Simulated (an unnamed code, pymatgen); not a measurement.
**From a powder pattern to the unit cell**

A single-phase powder gives the lines below with neutrons of λ = 1.5402 Å. It contains Pb, La and Ge. Its calculated density is 8.09 g/cm³.

Calculated pattern (pymatgen): kinematic powder neutron diffraction, constant wavelength, bound coherent scattering lengths of natural elements, Lorentz factor 1/(sin² θ cos θ), nuclear scattering alone, isotropic B of 0.23 Å² (Pb), 0.23 Å² (La) and 0.38 Å² (Ge). Listed are lines of intensity 0.5 or more between 5° and 70°, the first 20.

2θ in degrees (relative intensity): 12.752 (1.1), 20.535 (5.9), 25.666 (9.0), 27.486 (9.3), 27.717 (1.7), 30.618 (100), 37.958 (30), 38.133 (22), 38.922 (10), 39.601 (49), 45.012 (2.6), 47.791 (11), 48.452 (4.4), 48.881 (6.4), 50.174 (14), 52.747 (3.8), 56.016 (30), 56.736 (19), 57.248 (25), 60.621 (6.1)

Q: What are the crystal system, the lattice parameters and the possible space groups?

The lines index on tetragonal axes, where 1/d² = (h² + k²)/a² + l²/c². Least squares over the listed lines gives 1/a² = 0.048372 and 1/c² = 0.005199 Å⁻².

```
2θ (°)  1/d² obs  hkl  1/d² calc
12.752   0.02080  002    0.02080
20.535   0.05357  101    0.05357
25.666   0.08318  004    0.08319
27.486   0.09517  103    0.09516
27.717   0.09674  110    0.09674
30.618   0.11754  112    0.11754
37.958   0.17835  105    0.17835
38.133   0.17993  114    0.17993
38.922   0.18717  006    0.18717
39.601   0.19349  200    0.19349
45.012   0.24706  211    0.24706
47.791   0.27667  204    0.27667
48.452   0.28391  116    0.28391
48.881   0.28865  213    0.28865
50.174   0.30313  107    0.30313
52.747   0.33274  008    0.33274
56.016   0.37184  215    0.37184
56.736   0.38066  206    0.38066
57.248   0.38698  220    0.38698
60.621   0.42948  118    0.42948
```

Cell: a = 4.5468 Å, c = 13.8687 Å; volume 286.7 Å³.

All indices obey h+k+l=2n, so the lattice is body-centred (I). The space group sets no further condition on zones or rows. Absences alone leave I4, I-4, I4/m, I422, I4mm, I-4m2, I-42m and I4/mmm; intensities must choose among them.

The cell's mass is ρV/1.6605 = 1397 u, which 2 × LaGe2Pb2 (698.59 u each) matches.

Structure used (LaGe2Pb2, I4/mmm (no. 139)):

```csv
site,atom,x,y,z
4d,Pb,0,1/2,1/4
2a,La,0,0,0
4e,Ge,0,0,0.4126
```

A made-up structure: cell and coordinates come from a PBE relaxation of a made-up starting structure.

What the underlying runs cost (LaGe2Pb2), all on 4 threads of Arm Neoverse V2, shared host:

| program | run | level | atoms | k-mesh | cutoff | wall time |
| --- | --- | --- | --- | --- | --- | --- |
| pymatgen | neutron powder pattern | – | – | – | – | 1.5 s |
| unnamed code | cell relaxation | PBE | 5 | 8×8×8 | 420 eV | 80 s |

[Logs are printed without paths, hosts, clocks, repeated set-up lines and the standing remarks that a program may print on its own settings, such as how far it seeks lower states.]

[A formula made up here can match a known compound.]
